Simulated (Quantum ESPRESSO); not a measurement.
# InH (Pm-3m): from the cell to the phonon bands, part 2 of 3

How does InH (Pm-3m) vibrate, and is this structure a minimum?

Quantum ESPRESSO 7.5; DFT LDA, scalar-relativistic, plane waves, PseudoDojo norm-conserving pseudopotentials.

So far. Step 2 (A first look): No gap opens on this mesh, so smearing is kept; the start stands at -6.5 GPa. Step 4 (Ground state): The cell stands at -0.0060 GPa, close enough for phonons. The relaxed cell has a = 3.062 Å (conventional setting).

The structure was built from a prototype and need not be the compound's stable phase.

**5. Linear response on the mesh**

Linear response treats each wavevector in the unit cell, with no supercell; the 4×4×4 mesh fixes the range of the force constants to be had.

Contents of ph.in:

```
phonons
 &inputph
    prefix='x',
    outdir='./tmp',
    fildyn='x.dyn',
    tr2_ph=1.0d-18,
    alpha_mix(1)=0.4,
    nmix_ph=8,
    ldisp=.true.,
    nq1=4,
    nq2=4,
    nq3=4,
 /
```

Command:

```bash
OMP_NUM_THREADS=1 mpirun -n 4 ph.x -nk 4 -in ph.in > ph.out
```

What it wrote:

```text
[banners, grids, parts of the stress and lines that vanish by symmetry left out]
[banner, memory and clock lines left out]
Program PHONON v.7.5

[...]
Exchange-correlation= PW
                           (   1   4   0   0   0   0   0)
[...]
(  10 q-points):
[...]
kinetic-energy cut-off    =      74.0000  Ry
     charge density cut-off    =     296.0000  Ry
     convergence threshold     =      1.0E-18
[...]
Exchange-correlation= PW
                           (   1   4   0   0   0   0   0)
[...]
q = (   0.0000000   0.0000000   0.0000000 )
     49 Sym.Ops. (with q -> -q+G )
     G cutoff =  251.0119  (  16831 G-vectors)     FFT grid: ( 32, 32, 32)
     number of k points=    84  Marzari-Vanderbilt smearing, width (Ry)=  0.0200
[...]
Mode symmetry, O_h (m-3m)  point group:
[...]
Representation #   1 modes #   1   2   3
[...]
End of self-consistent calculation
     Convergence has been achieved
     Representation #   2 modes #   4   5   6
[...]
End of self-consistent calculation
     Convergence has been achieved
[...]
q = (    0.000000000   0.000000000   0.000000000 )
[...]
freq (    1) =     -15.639280 [THz] =    -521.670222 [cm-1]
     freq (    2) =     -15.639280 [THz] =    -521.670222 [cm-1]
     freq (    3) =     -15.639280 [THz] =    -521.670222 [cm-1]
     freq (    4) =      -0.043132 [THz] =      -1.438741 [cm-1]
     freq (    5) =      -0.043132 [THz] =      -1.438741 [cm-1]
     freq (    6) =      -0.043132 [THz] =      -1.438741 [cm-1]
[...]
Mode symmetry, O_h (m-3m)  point group:
     freq (   1-   3) =       -521.7  [cm-1]   --> T_1u G_15  G_4- I
     freq (   4-   6) =         -1.4  [cm-1]   --> T_1u G_15  G_4- I
[...]
Mode symmetry, C_4v (4mm)  point group:
[...]
Representation #   1 mode #   1
[...]
End of self-consistent calculation
     Convergence has been achieved
     Representation #   2 mode #   2
[...]
End of self-consistent calculation
     Convergence has been achieved
     Representation #   3 modes #   3   4
[...]
Convergence has been achieved
     Representation #   4 modes #   5   6
[...]
Convergence has been achieved
[...]
q = (    0.000000000   0.000000000   0.250000000 )
[...]
freq (    1) =      -9.655138 [THz] =    -322.060750 [cm-1]
     freq (    2) =      -9.655138 [THz] =    -322.060750 [cm-1]
     freq (    3) =      -1.061691 [THz] =     -35.414201 [cm-1]
     freq (    4) =      -1.061691 [THz] =     -35.414201 [cm-1]
     freq (    5) =       2.864342 [THz] =      95.544169 [cm-1]
     freq (    6) =       4.587515 [THz] =     153.023033 [cm-1]
[...]
Mode symmetry, C_4v (4mm)  point group:
     freq (   1-   2) =       -322.1  [cm-1]   --> E    G_5 D_5
     freq (   3-   4) =        -35.4  [cm-1]   --> E    G_5 D_5
     freq (   5-   5) =         95.5  [cm-1]   --> A_1  G_1 D_1
     freq (   6-   6) =        153.0  [cm-1]   --> A_1  G_1 D_1
[...]
Mode symmetry, D_4h(4/mmm) point group:
[...]
Representation #   1 mode #   1
[...]
Convergence has been achieved
     Representation #   2 modes #   2   3
[...]
Convergence has been achieved
     Representation #   3 mode #   4
[...]
Convergence has been achieved
     Representation #   4 modes #   5   6
[...]
Convergence has been achieved
[...]
q = (    0.000000000   0.000000000  -0.500000000 )
[...]
freq (    1) =      -6.415615 [THz] =    -214.001874 [cm-1]
     freq (    2) =      -5.520865 [THz] =    -184.156239 [cm-1]
[...]
Mode symmetry, D_4h(4/mmm) point group:
     freq (   1-   1) =       -214.0  [cm-1]   --> A_1g X_1  M_1
     freq (   2-   3) =       -184.2  [cm-1]   --> E_g  X_5  M_5
     freq (   4-   5) =        -65.5  [cm-1]   --> E_u  X_5' M_5'
     freq (   6-   6) =        135.4  [cm-1]   --> A_2u X_4' M_4'
[...]
Mode symmetry, C_2v (mm2)  point group:
[...]
Convergence has been achieved
[...]
Convergence has been achieved
[...]
Convergence has been achieved
[...]
Convergence has been achieved
[...]
q = (    0.000000000   0.250000000   0.250000000 )
[...]
Mode symmetry, C_2v (mm2)  point group:
     freq (   1-   1) =       -463.1  [cm-1]   --> B_2  D_4  S_4
     freq (   2-   2) =        -79.7  [cm-1]   --> B_1  D_3  S_3
     freq (   3-   3) =         69.9  [cm-1]   --> A_1  D_1  S_1
     freq (   4-   4) =         79.1  [cm-1]   --> B_2  D_4  S_4
     freq (   5-   5) =         88.9  [cm-1]   --> A_1  D_1  S_1
     freq (   6-   6) =        126.0  [cm-1]   --> B_1  D_3  S_3
[...]
Mode symmetry, C_2v (mm2)  point group:
[...]
q = (    0.000000000   0.250000000  -0.500000000 )
[...]
Mode symmetry, C_2v (mm2)  point group:
     freq (   1-   1) =       -426.4  [cm-1]   --> A_1  D_1  S_1
     freq (   2-   2) =       -161.1  [cm-1]   --> B_2  D_4  S_4
     freq (   3-   3) =        -67.3  [cm-1]   --> B_1  D_3  S_3
     freq (   4-   4) =         72.9  [cm-1]   --> A_1  D_1  S_1
     freq (   5-   5) =        126.0  [cm-1]   --> B_2  D_4  S_4
     freq (   6-   6) =        222.6  [cm-1]   --> A_2  D_2  S_2
[...]
Mode symmetry, D_4h(4/mmm) point group:
[...]
q = (    0.000000000  -0.500000000  -0.500000000 )
[...]
Mode symmetry, D_4h(4/mmm) point group:
     freq (   1-   2) =       -432.1  [cm-1]   --> E_u  X_5' M_5'
     freq (   3-   3) =        -69.5  [cm-1]   --> A_2u X_4' M_4'
     freq (   4-   5) =        116.9  [cm-1]   --> E_u  X_5' M_5'
     freq (   6-   6) =        313.1  [cm-1]   --> B_1u X_2' M_2'
[...]
Mode symmetry, C_3v (3m)   point group:
[...]
q = (    0.250000000   0.250000000   0.250000000 )
[...]
Mode symmetry, C_3v (3m)   point group:
     freq (   1-   2) =       -421.8  [cm-1]   --> E    L_3
     freq (   3-   4) =         70.1  [cm-1]   --> E    L_3
     freq (   5-   5) =         70.6  [cm-1]   --> A_1  L_1
     freq (   6-   6) =        157.6  [cm-1]   --> A_1  L_1
[...]
Mode symmetry, C_2v (mm2)  point group:
[...]
Convergence has been achieved
[...]
Convergence has been achieved
[...]
q = (    0.250000000   0.250000000  -0.500000000 )
[...]
Mode symmetry, C_2v (mm2)  point group:
     freq (   1-   1) =       -415.2  [cm-1]   --> A_1  D_1  S_1
     freq (   2-   2) =       -355.4  [cm-1]   --> A_2  D_2  S_2
     freq (   3-   3) =       -184.7  [cm-1]   --> B_2  D_4  S_4
     freq (   4-   4) =         45.2  [cm-1]   --> B_1  D_3  S_3
     freq (   5-   5) =         68.9  [cm-1]   --> A_1  D_1  S_1
     freq (   6-   6) =        119.3  [cm-1]   --> B_2  D_4  S_4
[...]
Mode symmetry, C_4v (4mm)  point group:
[...]
Representation #   1 mode #   1
[...]
Convergence has been achieved
     Representation #   2 mode #   2
[...]
Convergence has been achieved
     Representation #   3 modes #   3   4
[...]
Convergence has been achieved
     Representation #   4 modes #   5   6
[...]
Convergence has been achieved
[...]
q = (    0.250000000  -0.500000000  -0.500000000 )
[...]
freq (    5) =       3.267905 [THz] =     109.005592 [cm-1]
     freq (    6) =       3.267905 [THz] =     109.005592 [cm-1]
[...]
Mode symmetry, C_4v (4mm)  point group:
     freq (   1-   2) =       -416.4  [cm-1]   --> E    G_5 D_5
     freq (   3-   3) =       -156.2  [cm-1]   --> B_2  G_4 D_2'
     freq (   4-   4) =         33.4  [cm-1]   --> A_1  G_1 D_1
     freq (   5-   6) =        109.0  [cm-1]   --> E    G_5 D_5
[...]
Mode symmetry, O_h (m-3m)  point group:
[...]
Representation #   1 modes #   1   2   3
[...]
End of self-consistent calculation
     Convergence has been achieved
     Representation #   2 modes #   4   5   6
[...]
End of self-consistent calculation
     Convergence has been achieved
[...]
q = (   -0.500000000  -0.500000000  -0.500000000 )
[...]
freq (    1) =      -8.837411 [THz] =    -294.784311 [cm-1]
     freq (    2) =      -8.837411 [THz] =    -294.784311 [cm-1]
     freq (    3) =      -8.837411 [THz] =    -294.784311 [cm-1]
     freq (    4) =       2.952388 [THz] =      98.481077 [cm-1]
     freq (    5) =       2.952388 [THz] =      98.481077 [cm-1]
     freq (    6) =       2.952388 [THz] =      98.481077 [cm-1]
[...]
Mode symmetry, O_h (m-3m)  point group:
     freq (   1-   3) =       -294.8  [cm-1]   --> T_2g G_25' G_5+
     freq (   4-   6) =         98.5  [cm-1]   --> T_1u G_15  G_4-


[key lines of the parts left out:]
the Fermi energy is     9.4006 ev
```

Elapsed: 33 min, on 4 MPI ranks of Intel Xeon 6975P-C (Granite Rapids), shared host.

Numbers from this step:

```
largest acoustic frequency at the zone centre before the sum rule  : -1.44 cm⁻¹
highest optical zone-centre mode (no LO-TO term)                   : -521.7 cm⁻¹
lowest optical zone-centre mode                                    : -521.7 cm⁻¹
lowest mode on the q mesh (acoustic ones at the zone centre apart) : -521.7 cm⁻¹
```

Frequencies (cm⁻¹) at each irreducible wavevector; negative means imaginary. Frequencies by wavevector:

| q (fractions) | star | mode 1 | mode 2 | mode 3 | mode 4 | mode 5 | mode 6 |
| --- | --- | --- | --- | --- | --- | --- | --- |
| 0 0 0 | 1 | -521.7 | -521.7 | -521.7 | -1.44 | -1.44 | -1.44 |
| 0 0 0.25 | 6 | -322.1 | -322.1 | -35.41 | -35.41 | 95.54 | 153 |
| 0 0 -0.5 | 3 | -214 | -184.2 | -184.2 | -65.46 | -65.46 | 135.4 |
| 0 0.25 0.25 | 12 | -463.1 | -79.73 | 69.87 | 79.11 | 88.94 | 126 |
| 0 0.25 -0.5 | 12 | -426.4 | -161.1 | -67.31 | 72.86 | 126 | 222.6 |
| 0 -0.5 -0.5 | 3 | -432.1 | -432.1 | -69.48 | 117 | 117 | 313.1 |
| 0.25 0.25 0.25 | 8 | -421.8 | -421.8 | 70.09 | 70.09 | 70.56 | 157.6 |
| 0.25 0.25 -0.5 | 12 | -415.2 | -355.4 | -184.7 | 45.24 | 68.89 | 119.3 |
| 0.25 -0.5 -0.5 | 6 | -416.4 | -416.4 | -156.2 | 33.4 | 109 | 109 |
| -0.5 -0.5 -0.5 | 1 | -294.8 | -294.8 | -294.8 | 98.48 | 98.48 | 98.48 |

The acoustic modes at Γ come out as far as 1.4 cm⁻¹ from zero, where they should vanish, a small numerical error. The lowest optical mode is imaginary, 522i cm⁻¹, an instability at this level and on this k mesh.

**6. Fourier transform to real space**

The dynamical matrices of the mesh are Fourier-transformed to force constants in real space.

Contents of q2r.in:

```
 &input
    fildyn='x.dyn',
    zasr='simple',
    flfrc='x.fc',
 /
```

Command:

```bash
q2r.x < q2r.in > q2r.out
```

What it wrote:

```text
[banners, grids, parts of the stress and lines that vanish by symmetry left out]
[banner, memory and clock lines left out]
Program Q2R v.7.5

  reading grid info from file x.dyn0

  reading force constants from file x.dyn1
  Dielectric Tensor not found
  nqs=            1
 q=   0.00000000  0.00000000  0.00000000
  reading force constants from file x.dyn2
  nqs=            6
 q=   0.00000000  0.00000000  0.25000000
[...]
reading force constants from file x.dyn9
  nqs=            6
[...]
q=  -0.50000000 -0.25000000  0.50000000
  reading force constants from file x.dyn10
  nqs=            1
 q=  -0.50000000 -0.50000000 -0.50000000

      q-space grid ok, #points =   64

      fft-check success (sum of imaginary terms < 10^-12)
```

It took 0.74 s on 1 thread.

**7. Interpolated phonon bands**

From the force constants any wavevector is cheap; points of the mesh come back as solved, but for the sum rule and, in polar crystals, the LO-TO term at Γ; the rest is interpolation.

Contents of matdyn.in:

```
 &input
    asr='simple',
    flfrc='x.fc',
    flfrq='x.freq',
    flvec='x.modes',
    q_in_band_form=.true.,
    q_in_cryst_coord=.true.,
 /
8
  0.0000000   0.0000000   0.0000000  12  ! GAMMA
  0.0000000   0.5000000   0.0000000  12  ! X
  0.5000000   0.5000000   0.0000000  12  ! M
  0.0000000   0.0000000   0.0000000  12  ! GAMMA
  0.5000000   0.5000000   0.5000000  12  ! R
  0.0000000   0.5000000   0.0000000   1  ! X
  0.5000000   0.5000000   0.5000000  12  ! R
  0.5000000   0.5000000   0.0000000   1  ! M
```

Command:

```bash
matdyn.x -in matdyn.in > matdyn.out
```

What it wrote:

```text
[banner, memory and clock lines left out]
Program MATDYN v.7.5

 mass for atomic type   1 not given; uses mass from file x.fc
 mass for atomic type   2 not given; uses mass from file x.fc
     Message from routine matdyn:
     Z* not found in file x.fc, TO-LO splitting at q=0 will be absent!
     Message from routine matdyn:
     Z* not found in file x.fc, TO-LO splitting at q=0 will be absent!

Note: The following floating-point exceptions are signalling: IEEE_UNDERFLOW_FLAG
```

Run time: 0.69 s. Hardware: 1 thread.

Read from the output:

```yaml
lowest_frequency_on_the_path: -521.7 cm⁻¹
```

Matdyn.x, sum rule simple. The phonon branches at the labelled points (cm⁻¹):

| point | branch 1 | branch 2 | branch 3 | branch 4 | branch 5 | branch 6 |
| --- | --- | --- | --- | --- | --- | --- |
| Γ | -522 | -522 | -522 | 0 | 0 | 0 |
| halfway | -322 | -322 | -35 | -35 | 96 | 153 |
| X | -214 | -184 | -184 | -65 | -65 | 135 |
| halfway | -426 | -161 | -67 | 73 | 126 | 222 |
| M | -432 | -432 | -70 | 117 | 117 | 313 |
| halfway | -463 | -80 | 70 | 79 | 89 | 126 |
| Γ | -522 | -522 | -522 | 0 | 0 | 0 |
| halfway | -422 | -422 | 70 | 70 | 71 | 158 |
| R | -295 | -295 | -295 | 98 | 98 | 98 |
| halfway | -415 | -356 | -185 | 45 | 69 | 119 |
| X | -214 | -184 | -184 | -65 | -65 | 135 |
| jump to R | -295 | -295 | -295 | 98 | 98 | 98 |
| halfway | -416 | -416 | -156 | 33 | 109 | 109 |
| M | -432 | -432 | -70 | 117 | 117 | 313 |

The phonon branches as a text plot (rows in cm⁻¹):

```
    296 |            ******                                    **
    261 |           *      *
    226 |                   *          *
    191 |    *     *                  *
    156 |   * *                         *                     *
    122 |      *************                     *********  *****
     87 |  ****     **     ***         *************  *   **
     52 | *        *         ****   ****           ****     *
     17 |*                      ** **                *       *
    -17 |***      *          ******                   *
    -52 |   *****************                          ***    ***
    -87 |         *                                  *
   -122 |         **          *          *
   -157 |        *          *        *                 **    *
   -191 |      **            *                      *   **
   -226 |     * *   *      *              *           *  *  *
   -261 |    *   *                         *      **    *  *
   -296 |  *         *    *   **            ******   * *  *
   -330 |   *     *                             *          *
   -365 |                *          *       **   ****
   -400 |          *  * *      **    ***  **      *****     **
   -435 |  *        ******   ***    *   **                    ***
   -470 | *               ***   *  *
   -504 |**                      ***
         Γ      X      M          Γ            R        X|R     M
```

Force constants by pair (phonopy on the run's constants); pairs near half the supercell's span include their periodic images. Pair force constants, by row:

| atom | neighbour | distance (Å) | third of the trace (eV/Å²) | along the pair's line (eV/Å²) |
| --- | --- | --- | --- | --- |
| In1 | itself | 0 | 2.009 | – |
| In1 | H | 2.652 | 0.0937 | 0.2055 |
| In1 | In | 3.062 | -0.3889 | -1.862 |
| In1 | In | 4.33 | -0.0406 | -0.2069 |
| In1 | H | 5.077 | -0.0104 | 0.0028 |
| In1 | In | 5.303 | -0.0047 | -0.0405 |
| In1 | In | 6.124 | 0.0217 | 0.0619 |
| In1 | H | 6.673 | 0.0212 | 0.0432 |
| In1 | In | 6.846 | -0.0062 | -0.036 |
| H2 | itself | 0 | -0.3162 | – |
| H2 | In | 2.652 | 0.0937 | 0.2055 |
| H2 | H | 3.062 | 0.0178 | 0.1281 |
| H2 | H | 4.33 | -0.0223 | -0.107 |
| H2 | In | 5.077 | -0.0104 | 0.0028 |
| H2 | H | 5.303 | -0.0199 | -0.049 |
| H2 | H | 6.124 | 0.015 | -0.0313 |
| H2 | In | 6.673 | 0.0212 | 0.0432 |
| H2 | H | 6.846 | -0.0181 | -0.0354 |

Mode patterns, pair constants, displacements and means over the zone were worked out by phonopy from the force constants of q2r.x.

The path dips to 522i cm⁻¹.

**8. Sums over the zone**

Sums over the zone need many more wavevectors than were solved, so the interpolation is sampled on a dense mesh.

Contents of matdyn.in:

```
 &input
    asr='simple',
    flfrc='x.fc',
    dos=.true.,
    fldos='x.dos',
    nk1=15,
    nk2=15,
    nk3=15,
    deltaE=1.0,
 /
```

Command:

```bash
matdyn.x -in matdyn.in > matdyn.out
```

What it wrote:

```text
[banner, memory and clock lines left out]
Program MATDYN v.7.5

 mass for atomic type   1 not given; uses mass from file x.fc
 mass for atomic type   2 not given; uses mass from file x.fc
     Message from routine matdyn:
     Z* not found in file x.fc, TO-LO splitting at q=0 will be absent!

Note: The following floating-point exceptions are signalling: IEEE_UNDERFLOW_FLAG
```

Run time: 6.6 s. Hardware: 1 thread.

Read from the output:

| Item | Value |
| --- | --- |
| share of modes beyond 3i cm⁻¹ on the dense interpolated mesh | 0.513 |

The phonon density of states has structure finer than the step of the table below, so its rows give means over 20 cm⁻¹, whole bins alone (the curve runs from -522 to 308 cm⁻¹). Peaks (cm⁻¹: height): total -441.7: 0.0199, -66.7: 0.0211, 108.3: 0.0386, 133.3: 0.0120; H -441.7: 0.0198, 178.3: 0.0066; In -66.7: 0.0196, 108.3: 0.037, 133.3: 0.00914.

Tetrahedra. Table of phonon density of states by wavenumber; means over each step; values in 1/cm⁻¹/cell:

| wavenumber (cm⁻¹) | total | H | In |
| --- | --- | --- | --- |
| -500 | 1.9e-4 | 1.9e-4 | 0 |
| -480 | 4.5e-4 | 4.5e-4 | 8.4e-7 |
| -460 | 0.00550 | 0.00546 | 3.5e-5 |
| -440 | 0.0170 | 0.0169 | 1.0e-4 |
| -420 | 0.0128 | 0.0127 | 8.4e-5 |
| -400 | 0.0106 | 0.0105 | 6.3e-5 |
| -380 | 0.00976 | 0.00971 | 5.3e-5 |
| -360 | 0.00681 | 0.00676 | 5.0e-5 |
| -340 | 0.00562 | 0.00557 | 5.0e-5 |
| -320 | 0.00475 | 0.00471 | 5.0e-5 |
| -300 | 0.00444 | 0.00439 | 5.0e-5 |
| -280 | 0.00502 | 0.00497 | 5.2e-5 |
| -260 | 0.00447 | 0.00441 | 6.0e-5 |
| -240 | 0.00424 | 0.00417 | 6.7e-5 |
| -220 | 0.00389 | 0.00381 | 8.0e-5 |
| -200 | 0.00353 | 0.00342 | 1.1e-4 |
| -180 | 0.00371 | 0.00354 | 1.7e-4 |
| -160 | 0.00344 | 0.00320 | 2.4e-4 |
| -140 | 0.00270 | 0.00239 | 3.2e-4 |
| -120 | 0.00244 | 0.00203 | 4.2e-4 |
| -100 | 0.00222 | 0.00161 | 6.1e-4 |
| -80 | 0.00326 | 0.00140 | 0.00186 |
| -60 | 0.0166 | 0.00150 | 0.0151 |
| -40 | 0.0115 | 0.00119 | 0.0103 |
| -20 | 0.00695 | 6.7e-4 | 0.00628 |
| 0 | 0.00629 | 5.0e-4 | 0.00580 |
| 20 | 0.00788 | 4.6e-4 | 0.00743 |
| 40 | 0.0106 | 5.2e-4 | 0.0101 |
| 60 | 0.0155 | 7.3e-4 | 0.0148 |
| 80 | 0.0194 | 8.7e-4 | 0.0185 |
| 100 | 0.0323 | 0.00134 | 0.0309 |
| 120 | 0.0225 | 0.00169 | 0.0208 |
| 140 | 0.00780 | 0.00359 | 0.00421 |
| 160 | 0.00660 | 0.00545 | 0.00115 |
| 180 | 0.00643 | 0.00612 | 3.1e-4 |
| 200 | 0.00543 | 0.00535 | 8.4e-5 |
| 220 | 0.00262 | 0.00260 | 1.9e-5 |
| 240 | 0.00173 | 0.00173 | 2.9e-6 |
| 260 | 0.00145 | 0.00145 | 0 |
| 280 | 0.00123 | 0.00122 | 0 |

**9. Modes with the sum rule**

A rigid shift of the crystal must cost nothing, but grids and finite bases break this; the acoustic sum rule is imposed before the matrix is diagonalised again.

Contents of dynmat.in:

```
 &input
    fildyn='x.dyn1',
    asr='simple',
    fileig='dynmat.eig',
 /
```

Command:

```bash
dynmat.x -in dynmat.in > dynmat.out
```

What it wrote:

```text
[banner, memory and clock lines left out]
Program DYNMAT v.7.5

     Reading Dynamical Matrix from file x.dyn1
     ...Force constants read
     ...epsilon and Z* not read (not found on file)
     A direction for q was not specified:TO-LO splitting will be absent

     Polarizability (A^3 units)
     multiply by 1.000000 for Clausius-Mossotti correction
         0.000000    0.000000    0.000000
         0.000000    0.000000    0.000000
         0.000000    0.000000    0.000000

     IR activities are in (D/A)^2/amu units

# mode   [cm-1]    [THz]      IR
    1   -521.69  -15.6399    0.0000
    2   -521.69  -15.6399    0.0000
    3   -521.69  -15.6399    0.0000
    4     -0.00   -0.0000    0.0000
    5     -0.00   -0.0000    0.0000
    6      0.00    0.0000    0.0000
```

Elapsed: 0.71 s, on 1 thread.

(Continued in part 3 of 3.)

[Host names and launcher messages were left out of these logs when they were recorded.]

[Logs are printed without paths, hosts, clocks, repeated set-up lines and the standing remarks that a program may print on its own settings, such as how far it seeks lower states.]

[Hosts, paths, dates, database ids (printed as entryN), source tags and the programs' standing remarks are cut or masked in the printed files.]
